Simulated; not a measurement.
## H on Cu(111): change of the work function

Wanted: Δφ(θ) for H/Cu(111), starting from the fcc site.

Method: plane-wave DFT, PBE, built-in PAW.

## Step 1: Starting point

The cell holds 4 atoms: 4 Cu. Cell: a = 2.553 Å, b = 2.553 Å, c = 24.253 Å, α = 90.0°, β = 90.0°, γ = 60.0°. Vacuum lies along c.

## Step 2: The clean slab

The bare slab comes first, as the zero from which every change is counted. The two lowest layers are held at bulk places and the upper ones relax. The dipole correction removes the false field that a one-sided slab makes across the periodic vacuum, so each face gets a flat vacuum level of its own.

File input.yaml:

```yaml
crystal:
  lattice:
    - [2.5526554801, 0.0, 0.0]
    - [1.27632774, 2.2106644929, 0.0]
    - [0.0, 0.0, 24.2527034153]
  atoms:
    - { symbol: Cu, position: [0.0, 0.0, 0.3710926508] }
    - { symbol: Cu, position: [0.3333333333, 0.3333333333, 0.4570308836] }
    - { symbol: Cu, position: [0.6666666667, 0.6666666667, 0.5429691164] }
    - { symbol: Cu, position: [0.0, 0.0, 0.6289073492] }
kpoints:
  mp_grid: { grid: [12, 12, 1] }
hamiltonian:
  xc: pbe
scf:
  occupations: { method: fermi_dirac, width: 0.1 }
  convergence: { dr2_threshold: 1.0e-08 }
efield:
  axis: 3
  dipole_correction: true
  ramp_position: 0.97
  ramp_width: 0.06
relax:
  f_tol: 0.02
  max_steps: 60
  constraints: [{ sites: [0, 1] }]
output:
  write_potential: true
  write_density: true
  volumetric_format: npy
```

Launch:

```sh
$ dft run input.yaml --threads 4 --pin off --max-ram 6144MiB --backend cpu --events-out ev --progress --plain --runs-dir out
```

Numbers of over 12 decimals in the logs are rounded to 6 here.

Log:

```text
Engine: dft, aarch64-unknown-linux-gnu
Pseudopotentials: kind: paw
Pseudopotential: Cu, paw, valence charge 19, recommended cutoff 420 eV (normal), Cu.paw
Functional definition: PBE
  parameter kappa = 0.804
  parameter beta = 0.066725
  exchange = pbe_x(kappa = kappa, mu = beta*pi^2/3)
  correlation = pbe_c(beta = beta)
Crystal: 4 atoms, lattice volume = 136.860 Å³
Basis set: ecut = 420 eV, 2739 PW (Γ), exchange–correlation on 36×36×360 points (8 copies of the dense FFT grid, shifted against one another)
Bands: 46, of which v1, the nominal top of the filled ones, is band 38 counted from 1 (37 counted from 0)
Symmetry: 6 space group operations
k-points: 19 of 144 (time reversal used)
Non-local potential: Cu, projectors of the file, l = 0: 3, l = 1: 2, l = 2: 3, l = 3: 1
PAW form: soft (Blöchl's): semilocal exchange-correlation on the pseudo side does not see the compensation charge
PAW one-centre angular grid: Cu, 590 points (default); XC on 64 Gauss nodes
Initial density: superposition of atomic densities (neutral atoms: chi_scale 0, normalization atom), corrected by the library's trained network
Initial wavefunctions: pseudopotential atomic-orbital guess
Functional: x = pbe(κ = 0.804, μ = 0.219515), c = pbe(β = 0.066725)
SCF iter   1: F=—  HF=-26499.782585 eV  |F-HF|=—  |Δ(HF+E_count)|=         —  Δρ=1.47e-3  dr2=6.66e-3  ethr=1.77e-3  p=0.000 e·Å  D=5.28e-14 V/Å  ΔV_dip=-0.00 eV  dr2_dipole=2.84e-8  V_vac-E_F(+/−)=4.73/4.73 eV  ⟨swp⟩=8.5  Hψ=3842  notcnv=0  defer=14
efield: sawtooth ramp at fractional position 0.9700 (set: `efield.ramp_position`, or a place that a band, a saddle search or an elastic batch's reference lends), width 0.0600; the density the first Hamiltonian is built on has a dipole p = 0.000 e·Å; the dipole correction subtracts the counter field D = 5.28e-14 V/Å, which shifts the + side's vacuum level by -0.00 eV against the − side's; the planar-averaged density in the ramp window peaks in size at 4.1e-5 e/Å³
preconditioner: auto → LDOS  [insulator: Δε(μ)=0.354 eV  Ē_g=8.430 eV  σ=0.100 eV  W_gap=0.62  n_scr=18 (ndim 8)  ℏωp=21.1 eV  f_vac=0.614  D(μ)=1.13/eV (n_scr^D=8)  ε∞_Penn≈7.2  β→1.0]
SCF iter   2: F=—  HF=-26499.789734 eV  |F-HF|=—  |Δ(HF+E_count)|=   7.15e-3  Δρ=2.64e-3  dr2=1.12e-2  ethr=8.77e-6  p=0.000 e·Å  D=7.48e-6 V/Å  ΔV_dip=-0.00 eV  dr2_dipole=6.76e-8  V_vac-E_F(+/−)=4.82/4.82 eV  ⟨swp⟩=2.9  Hψ=2151  notcnv=0  defer=27
SCF iter   3: F=—  HF=-26499.788157 eV  |F-HF|=—  |Δ(HF+E_count)|=   1.58e-3  Δρ=2.15e-3  dr2=3.58e-3  ethr=8.77e-6  p=-0.000 e·Å  D=-6.61e-6 V/Å  ΔV_dip=0.00 eV  dr2_dipole=3.88e-9  V_vac-E_F(+/−)=4.78/4.78 eV  ⟨swp⟩=2.1  Hψ=1535  notcnv=0  defer=27
SCF iter   4: F=—  HF=-26499.787339 eV  |F-HF|=—  |Δ(HF+E_count)|=   8.18e-4  Δρ=2.43e-4  dr2=1.31e-4  ethr=4.72e-6  p=-0.000 e·Å  D=-1.37e-6 V/Å  ΔV_dip=0.00 eV  dr2_dipole=1.46e-9  V_vac-E_F(+/−)=4.77/4.77 eV  ⟨swp⟩=2.0  Hψ=1282  notcnv=0  defer=27
SCF iter   5: F=—  HF=-26499.787325 eV  |F-HF|=—  |Δ(HF+E_count)|=   1.44e-5  Δρ=1.75e-4  dr2=3.18e-5  ethr=1.73e-7  p=-0.000 e·Å  D=-7.33e-8 V/Å  ΔV_dip=0.00 eV  dr2_dipole=8.30e-13  V_vac-E_F(+/−)=4.78/4.78 eV  ⟨swp⟩=2.1  Hψ=1339  notcnv=0  defer=27
SCF iter   6: F=—  HF=-26499.787338 eV  |F-HF|=—  |Δ(HF+E_count)|=   1.32e-5  Δρ=1.60e-4  dr2=2.49e-5  ethr=4.18e-8  p=0.000 e·Å  D=1.04e-7 V/Å  ΔV_dip=-0.00 eV  dr2_dipole=1.87e-12  V_vac-E_F(+/−)=4.78/4.78 eV  ⟨swp⟩=2.3  Hψ=1426  notcnv=0  defer=27
SCF iter   7: F=—  HF=-26499.787336 eV  |F-HF|=—  |Δ(HF+E_count)|=   1.60e-6  Δρ=5.82e-5  dr2=3.29e-6  ethr=3.27e-8  p=0.000 e·Å  D=4.69e-8 V/Å  ΔV_dip=-0.00 eV  dr2_dipole=3.96e-12  V_vac-E_F(+/−)=4.78/4.78 eV  ⟨swp⟩=2.3  Hψ=1131  notcnv=0  defer=27
SCF iter   8: F=—  HF=-26499.787328 eV  |F-HF|=—  |Δ(HF+E_count)|=   7.87e-6  Δρ=1.25e-5  dr2=1.97e-7  ethr=4.33e-9  p=-0.000 e·Å  D=-1.05e-8 V/Å  ΔV_dip=0.00 eV  dr2_dipole=2.53e-13  V_vac-E_F(+/−)=4.78/4.78 eV  ⟨swp⟩=2.1  Hψ=1227  notcnv=0  defer=27
SCF iter   9: F=-26499.787329 eV  HF=-26499.787329 eV  |F-HF|=4.33e-9  |Δ(HF+E_count)|=   1.91e-7  Δρ=2.15e-6  dr2=4.92e-9  ethr=1.32e-11  p=0.000 e·Å  D=1.18e-7 V/Å  ΔV_dip=-0.00 eV  dr2_dipole=2.32e-12  V_vac-E_F(+/−)=4.79/4.79 eV  ⟨swp⟩=8.4  Hψ=6816  notcnv=0
SCF 1 converged in 9 iterations: F = -26499.787329 eV  dr2 = 4.92e-9
  greatest PAW one-centre occupation: 1.000 electrons in one spin orbital (limit 2), on the Cu atom at site 3 (counted from 0), in its partial waves of l = 0
relax step   1: F+E_penalty+E_count = -26499.78732861 eV  Δ(F+E_penalty+E_count) = +0.000e0 eV  max|allowed force component| = 1.263e-2 eV/Å  Δτ_max = 0.0000 Å  (9 SCF iters, accepted)
NSCF: frozen V_eff on 19 k-points
the band table was solved once a step of the walk had ended and its energy, with any forces and stress, was formed, with the checks that follow a solve (4565 applications of the Hamiltonian). They found nothing against the state; the energy, forces and stress were not computed again (output.eigenvalues in the input reference)
WARN: The input density's exchange-correlation potential varies sharply where the density is thin. Do not read a vacuum level from v_tot or v_xc, or from such a field of the output density. On a cell that repeats whose density bears no net charge and no dipole along the vacuum's axis use v_es (v_loc + v_h of the components); under efield.dipole_correction with no amplitude use v_es + v_field, which holds any external [...]
SCF converged after 9 iterations
Free energy (F): -26499.787329 eV
Harris-Foulkes:  -26499.787329 eV  (|F-HF|=4.33e-9)
Internal energy: -26499.748950 eV  (E = F + TS)
E sigma→0 (E₀):  -26499.768139 eV
Entropy (-TS):   -0.038378 eV (-9.595 meV/atom)
Fermi energy:    2.702448 eV
Dipole field:    D = -0.000002 V/Å  (p = -0.000002 e·Å, saw-weighted, corrected)
Work function:   Φ+ = 4.7859 eV   Φ− = 4.7858 eV
Levels:          The Fermi level and band energies are counted from a zero that moves with the ramp; work functions are not
--- Per-component energies (eV) ---
  E_band       = -2495.104486
  E_kinetic    = 1198.592196
  E_local      = -181627.940614  (includes V_loc(G=0)·N_el)
  E_nonlocal   = 1563.718189
  E_hartree    = 89322.477505
  E_xc         = -355.976173
  E_vxc        = -459.154347  (∫ρ·V_xc dr)
  E_paw        = -6655.772123  (= ΣΔE_a)
  E_vpaw       = -1815.295434  (= ΣTr[D̂ρ^β])
  E_aug_tail   = 0.001085  (compensation charges beyond the density's cutoff)
  E_efield     = 0.000000  (sawtooth field / dipole correction)
  E_vefield    = 0.000000  (∫n·V_field dr)
  E_ewald      = 70055.150985
  E_smearing   = -0.038378  (= −TS)
  E_closure    = -0.000000  (closes the sum)
  Σ components = -26499.787329   (vs F -26499.787329, Δ=0.00e0)
--- Forces (eV/Å), atoms counted from 1 ---
  atom   1  Cu     0.00000000     0.00000000     0.01262881
  atom   2  Cu     0.00000000     0.00000000     0.00864269
  atom   3  Cu    -0.00000000     0.00000000    -0.00864295
  atom   4  Cu     0.00000000    -0.00000000    -0.01263010
  max |Σ_I F_I| component: 1.56e-6 eV/Å
--- Band table (eV; the first three rows and the last of 19) ---
  k-point 0: bands = [... 34 lower, 0.7015, 0.9883, 0.9883, 1.1278, 1.1278, 1.4792, 2.4508, 6.9317, ... 4 higher]
  k-point 1: bands = [... 34 lower, 0.7069, 0.7722, 0.9591, 0.9858, 1.1309, 1.9111, 3.0010, 7.1104, ... 4 higher]
  k-point 2: bands = [... 34 lower, 0.6428, 0.7099, 0.9780, 1.1384, 1.2113, 2.6414, 4.1277, 7.6456, ... 4 higher]
  k-point 18: bands = [... 34 lower, 1.0442, 1.0505, 6.1270, 6.3749, 6.3749, 7.1516, 7.1516, 7.9011, ... 4 higher]
--- Relaxed structure (1 steps of the walk, 1 accepted, 0 SCFs on fresh bases) ---
  F+E_penalty+E_count = -26499.78732861 eV   max|allowed force component| = 1.263e-2 eV/Å
  atoms:
    - { symbol: Cu, position: [0.0, 0.0, 0.3710926508] }
    - { symbol: Cu, position: [0.333333, 0.333333, 0.4570308836] }
    - { symbol: Cu, position: [0.666667, 0.666667, 0.5429691164] }
    - { symbol: Cu, position: [0.0, 0.0, 0.6289073492] }
```

It took 3.5 s on 4 threads of Arm Neoverse V2, shared host; peak memory 0.47 GiB; 13 s of CPU time.

No atom moved by 0.005 Å in the relaxation.

Numbers from this step:

```yaml
energy_at_zero_smearing: -26499.7681 eV
work_function_upper_face: 4.786 eV
dipole_along_the_normal: -1.78e-6 e·Å
```

Running mean over 2.084 Å of the planar mean; the ramp of the sawtooth is left out. The electron's electrostatic potential energy less the Fermi level by z:

```
z (Å)  electron's electrostatic potential energy less the Fermi level (eV)
  3.0                                                                 4.79
  3.5                                                                 4.79
  4.0                                                                 4.79
  4.5                                                                 4.78
  5.0                                                                 4.78
  5.5                                                                 4.77
  6.0                                                                 4.73
  6.5                                                                 4.60
  7.0                                                                 4.11
  7.5                                                                 2.00
  8.0                                                                -2.75
  8.5                                                                -7.12
  9.0                                                                -8.54
  9.5                                                                -8.74
 10.0                                                                -8.78
 10.5                                                                -8.81
 11.0                                                                -8.83
 11.5                                                                -8.82
 12.0                                                                -8.81
 12.5                                                                -8.81
 13.0                                                                -8.82
 13.5                                                                -8.82
 14.0                                                                -8.79
 14.5                                                                -8.76
 15.0                                                                -8.69
 15.5                                                                -8.16
 16.0                                                                -5.25
 16.5                                                               -0.203
 17.0                                                                 3.41
 17.5                                                                 4.43
 18.0                                                                 4.68
 18.5                                                                 4.76
 19.0                                                                 4.78
 19.5                                                                 4.78
 20.0                                                                 4.79
 20.5                                                                 4.79
 21.0                                                                 4.79
```

The work function of the upper face is 4.79 eV.

(Part 1 of 3 ends here.)

[Logs are printed without paths, hosts, clocks, repeated set-up lines and the standing remarks that a program may print on its own settings, such as how far it seeks lower states.]

[Hosts, paths, dates, database ids (printed as entryN), source tags and the programs' standing remarks are cut or masked in the printed files.]

[Maps of the electrostatic potential energy from the program leave out the sawtooth potential of an applied field or a dipole correction, so their vacuum need not be flat; planar profiles and work functions include it.]
